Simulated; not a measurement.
# Changed inputs in constrained RPA: RuSe2 (1T sheet)

What does U in RuSe2 (1T sheet) depend on besides the window?

Program: an electronic-structure code. Level of theory: constrained RPA on LDA, plane waves, PAW. Results are calculated unless marked as measured.

## 1. The structure

The cell holds 3 atoms: 1 Ru and 2 Se. Cell: a = 3.488 Å, b = 3.488 Å, c = 29.947 Å, α = 90.0°, β = 90.0°, γ = 120.0°. Vacuum lies along c.

The structure was relaxed with LDA. The structure was generated from a model, not taken from a measurement. The runs that relaxed it are not among those shown. The program's search for lower electronic states was switched off, so nothing shows that the state found is the lowest. The default PAW set here is soft_2. Its files were made with PBE. The Coulomb interaction is cut off across the vacuum.

## 2. Base: Ru t2g + anion p, bands v8 to c1, 6×6×1 mesh, medium accuracy

Constrained RPA screens the interaction with every transition except those inside the target bands, which a later many-body model would treat itself.

The input, input.yaml:

```yaml
crystal:
  lattice:
    - [0.0, 2.46623536, 2.46623536]
    - [2.46623536, -2.46623536, 0.0]
    - [17.28985399, 17.28985399, -17.28985399]
  atoms:
    - { symbol: Ru, position: [0.0, 0.0, 0.3184544851] }
    - { symbol: Se, position: [0.3333333333, 0.6666666667, 0.3651973607] }
    - { symbol: Se, position: [0.6666666667, 0.3333333333, 0.2717116095] }
  periodic: [true, true, false]
kpoints:
  mp_grid: { grid: [12, 12, 1] }
hamiltonian:
  xc: lda
scf:
  occupations: { method: gaussian, width: 0.08 }
  n_extra_bands: 19
  max_iter: 150
  lower_state_search: "off"
output:
  crpa:
    kmesh: [6, 6, 1]
    target_bands: [v8, c1]
    projections:
      - { species: Ru, l: d, shell: 4, orbitals: [dxz, dyz, dxy] }
      - { species: Se, l: p, shell: 4 }
  local_orbitals:
    kmesh: [12, 12, 1]
    orbitals:
      - { species: Ru, l: d, shell: 4, orbitals: [dxz, dyz, dxy] }
      - { species: Se, l: p, shell: 4 }
    window: { bands: [v8, c1] }
    seedname: lo
```

On the command line:

```
$ dft run input.yaml --threads 4 --pin off --max-ram 14745MiB --backend cpu --events-out ev --progress --plain --runs-dir out
```

Numbers of over 12 decimals in the logs are rounded to 6 here.

Log:

```text
scf.n_extra_bands = 19 over 24 filled bands (N_el = 48.0): the run solves 43 bands
Engine: dft, aarch64-unknown-linux-gnu
Pseudopotentials: kind: paw
Pseudopotential: Ru, paw, valence charge 16, recommended cutoff 420 eV (normal), Ru.paw
Pseudopotential: Se, paw, valence charge 16, recommended cutoff 420 eV (normal), Se.paw
Functional definition: SPW92
  exchange = slater_x
  correlation = pw_c
Crystal: 3 atoms, lattice volume = 315.487 Å³
Basis set: ecut = 420 eV, 6155 PW (Γ)
Bands: 43, of which v1, the nominal top of the filled ones, is band 24 counted from 1 (23 counted from 0)
Symmetry: 12 space group operations
Space group: P-3m1 (ITA 164), of the structure as read, at distance tolerance 6.8e-5 Å
k-points: 19 of 144
Non-local potential: Ru, projectors of the file, l = 0: 3, l = 1: 2, l = 2: 2, l = 3: 1
Non-local potential: Se, projectors of the file, l = 0: 2, l = 1: 2, l = 2: 3, l = 3: 1
PAW form: soft (Blöchl's): semilocal exchange-correlation on the pseudo side does not see the compensation charge
PAW frozen core: Ru, regenerated for the run's functional, and the local potential with it (the file was generated under x = pbe(κ = 0.804, μ = 0.219515), c = pbe(β = 0.066725))
PAW frozen core: Se, regenerated for the run's functional, and the local potential with it (the file was generated under x = pbe(κ = 0.804, μ = 0.219515), c = pbe(β = 0.066725))
PAW one-centre angular grid: Ru, 590 points (default); XC on 64 Gauss nodes
PAW one-centre angular grid: Se, 590 points (default); XC on 64 Gauss nodes
Initial density: superposition of atomic densities (neutral atoms: chi_scale 0, normalization atom), corrected by the library's trained network
Initial wavefunctions: pseudopotential atomic-orbital guess
Functional: x = slater, c = lda
SCF iter   1: F=—  HF=-16524.859098 eV  |F-HF|=—  |Δ(HF+E_count)|=         —  Δρ=3.29e-3  dr2=5.89e-2  ethr=1.77e-3  ⟨swp⟩=10.7  Hψ=5328  notcnv=0  defer=178
preconditioner: auto → LDOS  [metal: Δε(μ)=0.028 eV  Ē_g=13.087 eV  σ=0.080 eV  W_gap=0.19  n_scr=18 (ndim 8)  ℏωp=9.3 eV  f_vac=0.782  D(μ)=5.40/eV (n_scr^D=16)  β→1.0]
SCF iter   2: F=—  HF=-16524.846970 eV  |F-HF|=—  |Δ(HF+E_count)|=   1.21e-2  Δρ=2.44e-3  dr2=2.48e-2  ethr=1.23e-4  ⟨swp⟩=3.8  Hψ=1880  notcnv=0  defer=232
SCF iter   3: F=—  HF=-16524.844216 eV  |F-HF|=—  |Δ(HF+E_count)|=   2.75e-3  Δρ=1.20e-3  dr2=9.36e-3  ethr=5.17e-5  ⟨swp⟩=3.4  Hψ=1155  notcnv=0  defer=232
SCF iter   4: F=—  HF=-16524.843765 eV  |F-HF|=—  |Δ(HF+E_count)|=   4.51e-4  Δρ=7.45e-4  dr2=2.96e-3  ethr=1.95e-5  ⟨swp⟩=2.4  Hψ=875  notcnv=0  defer=232
SCF iter   5: F=—  HF=-16524.843440 eV  |F-HF|=—  |Δ(HF+E_count)|=   3.25e-4  Δρ=1.40e-4  dr2=8.87e-5  ethr=6.17e-6  ⟨swp⟩=2.1  Hψ=790  notcnv=0  defer=232
[...]
cRPA screening: q 30/36 (q-point 16)
cRPA screening: q 34/36 (q-point 17)
cRPA screening: q 36/36 (q-point 22)
SCF converged after 8 iterations
Free energy (F): -16524.843486 eV
Harris-Foulkes:  -16524.843486 eV  (|F-HF|=2.03e-8)
Internal energy: -16524.823480 eV  (E = F + TS)
E sigma→0 (E₀):  -16524.833483 eV
Entropy (-TS):   -0.020005 eV (-6.668 meV/atom)
Fermi energy:    -5.163964 eV
--- Per-component energies (eV) ---
  E_band       = -1713.853675
  E_kinetic    = 754.643410
  E_local      = -126250.040501  (includes V_loc(G=0)·N_el)
  E_nonlocal   = -825.367899
  E_hartree    = 62421.777065
  E_xc         = -396.109961
  E_vxc        = -435.117360  (∫ρ·V_xc dr)
  E_paw        = -6997.594113  (= ΣΔE_a)
  E_vpaw       = 198.494200  (= ΣTr[D̂ρ^β])
  E_aug_tail   = -0.001456  (compensation charges beyond the density's cutoff)
  E_ewald      = 54762.863566
  E_core_change = 5.006409  (= ΣΔE_core)
  E_smearing   = -0.020005  (= −TS)
  E_closure    = -0.000000  (closes the sum)
  Σ components = -16524.843486   (vs F -16524.843486, Δ=0.00e0)
--- Band table (eV; the first three rows and the last of 19) ---
  k-point 0: bands = [... 20 lower, -6.9775, -6.8037, -5.8020, -5.2009, -5.2009, -1.8162, -1.8162, -0.7824, ... 15 higher]
  k-point 1: bands = [... 20 lower, -7.1251, -6.6059, -6.0865, -5.0994, -5.0777, -2.3764, -1.9449, -0.5888, ... 15 higher]
  k-point 2: bands = [... 20 lower, -7.3942, -6.4259, -6.2517, -4.9868, -4.9110, -3.2214, -2.1829, -0.1615, ... 15 higher]
  k-point 18: bands = [... 20 lower, -8.5448, -8.2731, -6.2794, -5.2285, -5.2285, -3.0282, -3.0282, 1.5145, ... 15 higher]
  the weakly bound empty levels are not read free of the cell's end (no_gap_told)
--- cRPA (band scheme, projected local orbitals): target bands 17..25 (1-based), 9 Wannier function(s), 6×6×1 mesh, 50 bands' worth read of 55 solved, ecut_chi 136.0 eV, v(q+G=0) probe_charge, pair densities all_electron ---
  χ-basis size per q: N_G = 1113..1167
  window electrons = 16.0000, filled by tetrahedron_uncorrected; constrained ε̄⁻¹(q = 0, 0) head = 0.592362; min gauge Gram eig = 0.2973
  Kanamori averages over each shell's own Wannier functions (sites counted from 0, functions from 1):
  Each shell's averages of U are screened by what lies outside the whole window alone: parameters of one model of all the shells.
    Site 0, 4D, 3 of 5 d orbitals (Wannier functions 1, 2, 3; wannier90's mr 2, 3, 5):
      screened: U = 3.7706 eV, U' = 2.8995 eV, J = 0.4232 eV
      screened, to within: U = 9.2e-3 eV, U' = 9.2e-3 eV, J = 7.7e-4 eV
      bare: V = 14.9475 eV, V' = 13.7368 eV, J = 0.5927 eV
    Site 1, 4P, 3 of 3 p orbitals (Wannier functions 4, 5, 6; wannier90's mr 1, 2, 3):
      screened: U = 3.5085 eV, U' = 2.6387 eV, J = 0.2958 eV
      screened, to within: U = 6.9e-3 eV, U' = 6.9e-3 eV, J = 8.6e-4 eV
      bare: V = 10.6178 eV, V' = 8.9323 eV, J = 0.4910 eV
    Site 2, 4P, 3 of 3 p orbitals (Wannier functions 7, 8, 9; wannier90's mr 1, 2, 3):
      screened: U = 3.5085 eV, U' = 2.6387 eV, J = 0.2958 eV
      screened, to within: U = 6.9e-3 eV, U' = 6.9e-3 eV, J = 8.6e-4 eV
      bare: V = 10.6178 eV, V' = 8.9323 eV, J = 0.4910 eV
  Hermiticity witness max|P − P†| over intra, direct and exchange elements: 1.24e-14 eV (screened), 8.28e-17 eV (bare)
  Reality witness max|Im| over intra, direct and exchange elements: 2.83e-12 eV (screened), 6.74e-12 eV (bare)
```

Run time: 9.3 min. Hardware: 4 threads of Arm Neoverse V1, shared host; peak memory 2.1 GiB; 36 min of CPU time.

Numbers from this step:

| Property | Result |
| --- | --- |
| U | 3.771 eV |
| U prime (inter-orbital) | 2.899 eV |
| J | 0.4232 eV |
| bare V | 14.95 eV |
| bare J | 0.5927 eV |
| stated bound on U | 0.009187 eV |
| U over bare V | 0.2523 |
| electrons in the window | 16.00 |
| head of the constrained inverse dielectric matrix | 0.5924 |
| least eigenvalue of the projection's overlap | 0.2973 |
| target functions | 9 |
| bands in the sums | 50 |
| r.m.s. miss of the model bands | 0.001970 eV |
| width of the target bands | 6.588 eV |
| weight of the projected orbitals in the window | 0.9568 |

On the Ru t2g shell, screening brings the on-site interaction from 14.9 eV down to U = 3.77 eV.

## 3. Changed: 3×3×1 mesh

Changes to input.yaml since step 2:

```diff
@@ -21,3 +21,3 @@
   crpa:
-    kmesh: [6, 6, 1]
+    kmesh: [3, 3, 1]
     target_bands: [v8, c1]
@@ -26,8 +26 @@
       - { species: Se, l: p, shell: 4 }
-  local_orbitals:
-    kmesh: [12, 12, 1]
-    orbitals:
-      - { species: Ru, l: d, shell: 4, orbitals: [dxz, dyz, dxy] }
-      - { species: Se, l: p, shell: 4 }
-    window: { bands: [v8, c1] }
-    seedname: lo
```

Log:

```text
[...]
Crystal: 3 atoms, lattice volume = 315.487 Å³
Basis set: ecut = 420 eV, 6155 PW (Γ)
Bands: 43, of which v1, the nominal top of the filled ones, is band 24 counted from 1 (23 counted from 0)
Symmetry: 12 space group operations
[...]
k-points: 19 of 144
[...]
SCF iter   1: F=—  HF=-16524.859098 eV  |F-HF|=—  |Δ(HF+E_count)|=         —  Δρ=3.29e-3  dr2=5.89e-2  ethr=1.77e-3  ⟨swp⟩=10.7  Hψ=5328  notcnv=0  defer=178
[...]
SCF iter   8: F=-16524.843486 eV  HF=-16524.843486 eV  |F-HF|=2.03e-8  |Δ(HF+E_count)|=   8.69e-7  Δρ=2.20e-6  dr2=1.09e-8  ethr=2.08e-10  ⟨swp⟩=21.7  Hψ=6407  notcnv=0
SCF 1 converged in 8 iterations: F = -16524.843486 eV  dr2 = 1.09e-8
[...]
NSCF: frozen V_eff on 3 k-points
[...]
cRPA screening: q 1/9
cRPA screening: q 2/9
cRPA screening: q 6/9 (q-point 5)
cRPA screening: q 8/9 (q-point 6)
SCF converged after 8 iterations
[...]
k-point 18: bands = [... 20 lower, -8.5448, -8.2731, -6.2794, -5.2285, -5.2285, -3.0282, -3.0282, 1.5145, ... 15 higher]
  the weakly bound empty levels are not read free of the cell's end (no_gap_told)
[...]
χ-basis size per q: N_G = 1113..1167
[...]
Site 0, 4D, 3 of 5 d orbitals (Wannier functions 1, 2, 3; wannier90's mr 2, 3, 5):
      screened: U = 3.9543 eV, U' = 3.0724 eV, J = 0.4293 eV
      screened, to within: U = 1.1e-2 eV, U' = 1.1e-2 eV, J = 9.1e-4 eV
      bare: V = 15.0548 eV, V' = 13.8396 eV, J = 0.5952 eV
    Site 1, 4P, 3 of 3 p orbitals (Wannier functions 4, 5, 6; wannier90's mr 1, 2, 3):
      screened: U = 3.5485 eV, U' = 2.6853 eV, J = 0.2905 eV
      screened, to within: U = 8.2e-3 eV, U' = 8.2e-3 eV, J = 1.1e-3 eV
      bare: V = 10.7030 eV, V' = 9.0368 eV, J = 0.4841 eV
    Site 2, 4P, 3 of 3 p orbitals (Wannier functions 7, 8, 9; wannier90's mr 1, 2, 3):
      screened: U = 3.5485 eV, U' = 2.6853 eV, J = 0.2905 eV
      screened, to within: U = 8.2e-3 eV, U' = 8.2e-3 eV, J = 1.1e-3 eV
      bare: V = 10.7030 eV, V' = 9.0368 eV, J = 0.4841 eV
[...]
[key lines of the parts left out:]
Free energy (F): -16524.843486 eV
Fermi energy:    -5.163964 eV
```

Elapsed: 76 s, on 4 threads; peak memory 1.9 GiB; 4.8 min of CPU time.

Numbers from this step:

- U: 3.954 eV
- U prime (inter-orbital): 3.072 eV
- J: 0.4293 eV
- bare V: 15.05 eV
- bare J: 0.5952 eV
- stated bound on U: 0.01074 eV
- U over bare V: 0.2627
- electrons in the window: 16.00
- head of the constrained inverse dielectric matrix: 0.5830
- least eigenvalue of the projection's overlap: 0.2973
- target functions: 9
- bands in the sums: 50
- width of the target bands: 6.588 eV
- weight of the projected orbitals in the window: 0.9568

On the Ru t2g shell, screening brings the on-site interaction from 15.1 eV down to U = 3.95 eV.

## 4. Changed: accuracy high

Changes to input.yaml since step 3:

```diff
@@ -21,3 +21,3 @@
   crpa:
-    kmesh: [3, 3, 1]
+    kmesh: [6, 6, 1]
     target_bands: [v8, c1]
@@ -26 +26,2 @@
       - { species: Se, l: p, shell: 4 }
+    accuracy: high
```

Log:

```text
[...]
Crystal: 3 atoms, lattice volume = 315.487 Å³
Basis set: ecut = 420 eV, 6155 PW (Γ)
Bands: 43, of which v1, the nominal top of the filled ones, is band 24 counted from 1 (23 counted from 0)
Symmetry: 12 space group operations
[...]
k-points: 19 of 144
[...]
screened: U = 3.5092 eV, U' = 2.6391 eV, J = 0.2959 eV
      screened, to within: U = 6.0e-4 eV, U' = 6.0e-4 eV, J = 7.6e-5 eV
      bare: V = 10.6178 eV, V' = 8.9323 eV, J = 0.4910 eV
    Site 2, 4P, 3 of 3 p orbitals (Wannier functions 7, 8, 9; wannier90's mr 1, 2, 3):
      screened: U = 3.5092 eV, U' = 2.6391 eV, J = 0.2959 eV
      screened, to within: U = 6.0e-4 eV, U' = 6.0e-4 eV, J = 7.6e-5 eV
      bare: V = 10.6178 eV, V' = 8.9323 eV, J = 0.4910 eV
[...]
[key lines of the parts left out:]
SCF converged after 8 iterations
Free energy (F): -16524.843486 eV
Fermi energy:    -5.163964 eV
```

The job ended after 16 min (4 threads; peak memory 2.2 GiB).

Numbers from this step:

```yaml
u: 3.771 eV
u_prime_inter_orbital: 2.900 eV
j: 0.4232 eV
bare_v: 14.95 eV
bare_j: 0.5927 eV
stated_bound_on_u: 6.25e-4 eV
u_over_bare_v: 0.2523
electrons_in_the_window: 16.00
head_of_the_constrained_inverse_dielectric_matrix: 0.5924
least_eigenvalue_of_the_projection_s_overlap: 0.2973
target_functions: 9
bands_in_the_sums: 50
width_of_the_target_bands: 6.588 eV
weight_of_the_projected_orbitals_in_the_window: 0.9568
```

On the Ru t2g shell, screening brings the on-site interaction from 14.9 eV down to U = 3.77 eV.

## 5. Changed: smooth pair densities

Changes to input.yaml since step 4:

```diff
@@ -26,2 +26,2 @@
       - { species: Se, l: p, shell: 4 }
-    accuracy: high
+    pair_densities: pseudo
```

Log:

```text
[...]
Crystal: 3 atoms, lattice volume = 315.487 Å³
Basis set: ecut = 420 eV, 6155 PW (Γ)
Bands: 43, of which v1, the nominal top of the filled ones, is band 24 counted from 1 (23 counted from 0)
Symmetry: 12 space group operations
[...]
k-points: 19 of 144
[...]
screened, sum over states alone: U = 3.8339 eV, U' = 2.7275 eV, J = 0.3718 eV
      bare: V = 10.6178 eV, V' = 8.9323 eV, J = 0.4910 eV
    Site 2, 4P, 3 of 3 p orbitals (Wannier functions 7, 8, 9; wannier90's mr 1, 2, 3):
      screened: U = 3.5168 eV, U' = 2.6379 eV, J = 0.2994 eV
      screened, to within: U = 5.5e-3 eV, U' = 5.5e-3 eV, J = 4.7e-4 eV
      screened, sum over states alone: U = 3.8339 eV, U' = 2.7275 eV, J = 0.3718 eV
      bare: V = 10.6178 eV, V' = 8.9323 eV, J = 0.4910 eV
[...]
[key lines of the parts left out:]
SCF converged after 8 iterations
Free energy (F): -16524.843486 eV
Fermi energy:    -5.163964 eV
```

Wall time 8.8 min (4 threads); peak memory 2 GiB; 34 min of CPU time.

Numbers from this step:

```yaml
u: 3.787 eV
u_prime_inter_orbital: 2.898 eV
j: 0.4319 eV
bare_v: 14.95 eV
bare_j: 0.5927 eV
stated_bound_on_u: 0.005891 eV
u_over_bare_v: 0.2533
electrons_in_the_window: 16.00
head_of_the_constrained_inverse_dielectric_matrix: 0.5926
least_eigenvalue_of_the_projection_s_overlap: 0.2973
target_functions: 9
bands_in_the_sums: 50
width_of_the_target_bands: 6.588 eV
weight_of_the_projected_orbitals_in_the_window: 0.9568
```

On the Ru t2g shell, screening brings the on-site interaction from 14.9 eV down to U = 3.79 eV.

## 6. Changed: one k-point

Changes to input.yaml since step 5:

```diff
@@ -21,3 +21,3 @@
   crpa:
-    kmesh: [6, 6, 1]
+    kmesh: [1, 1, 1]
     target_bands: [v8, c1]
@@ -26,2 +26 @@
       - { species: Se, l: p, shell: 4 }
-    pair_densities: pseudo
```

Log:

```text
[...]
Crystal: 3 atoms, lattice volume = 315.487 Å³
Basis set: ecut = 420 eV, 6155 PW (Γ)
Bands: 43, of which v1, the nominal top of the filled ones, is band 24 counted from 1 (23 counted from 0)
Symmetry: 12 space group operations
[...]
k-points: 19 of 144
[...]
screened: U = 3.5887 eV, U' = 2.7532 eV, J = 0.3376 eV
      screened, to within: U = 1.3e-2 eV, U' = 1.3e-2 eV, J = 1.7e-3 eV
      bare: V = 12.4581 eV, V' = 11.1851 eV, J = 0.5754 eV
    Site 2, 4P, 3 of 3 p orbitals (Wannier functions 7, 8, 9; wannier90's mr 1, 2, 3):
      screened: U = 3.5887 eV, U' = 2.7532 eV, J = 0.3376 eV
      screened, to within: U = 1.3e-2 eV, U' = 1.3e-2 eV, J = 1.7e-3 eV
      bare: V = 12.4581 eV, V' = 11.1851 eV, J = 0.5754 eV
[...]
[key lines of the parts left out:]
SCF converged after 8 iterations
Free energy (F): -16524.843486 eV
Fermi energy:    -5.163964 eV
```

Elapsed: 24 s, on 4 threads; peak memory 1.8 GiB; 89 s of CPU time.

The run ended normally, though the input holds a fault or crude settings.

The fault put into this input: one k-point. It printed U = 4.10 eV, which is no property of the model meant.

[end of part 1 of 2]

[Paths, hosts, dates, memory and timing lines, banners, echoed tables and standing remarks are left out of the program output.]

[Logs are printed without paths, hosts, clocks, repeated set-up lines and the standing remarks that a program may print on its own settings, such as how far it seeks lower states.]

[Runs of the session that timed out or met a known fault of the program may be left out.]

[Hosts, paths, dates, database ids (printed as entryN), source tags and the programs' standing remarks are cut or masked in the printed files.]
